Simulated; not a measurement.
```json
{"subject": "A hypothetical structure for LiTlF4", "lattice_ang": [[3.3935, -3.4245, 0.228], [3.3935, 3.4245, 0.228], [-0.2401, 0.0, 3.5299]], "atoms": [["Tl", 0.5, 0.5, 0.5], ["F", 0.2906, 0.2906, 0.9998], ["F", 0.1924, 0.8076, 0.5], ["F", 0.8076, 0.1924, 0.5], ["F", 0.7094, 0.7094, 0.0002], ["Li", 0.0, 0.0, 1.0]], "method": "DFT, PBE, plane-wave PAW, files of the set soft_1, scalar-relativistic, no spin, cell and ions relaxed at zero pressure; PAW set soft_1", "program": "unnamed code", "settings": "cutoff 420 eV, 6×6×7 k-mesh, Fermi-Dirac occupations, smearing width 0.05 eV, PAW set soft 1", "cost": "1 run, 24 s in all on 4 threads of Arm Neoverse V2, shared host (the runs of this entry)", "notes": "Spin-orbit coupling is left out, which can matter for elements this heavy.", "results": {"space_group_relaxed": "Cmmm", "conventional_cell": "a = 6.802, b = 6.849, c = 3.538 Å; α = 90.0°, β = 90.0°, γ = 90.0°", "volume_per_atom": "13.74 Å³ (guess 13.92)"}}
```

[Logs are printed without paths, hosts, clocks, repeated set-up lines and the standing remarks that a program may print on its own settings, such as how far it seeks lower states.]

[Hosts, paths, dates, database ids (printed as entryN), source tags and the programs' standing remarks are cut or masked in the printed files.]
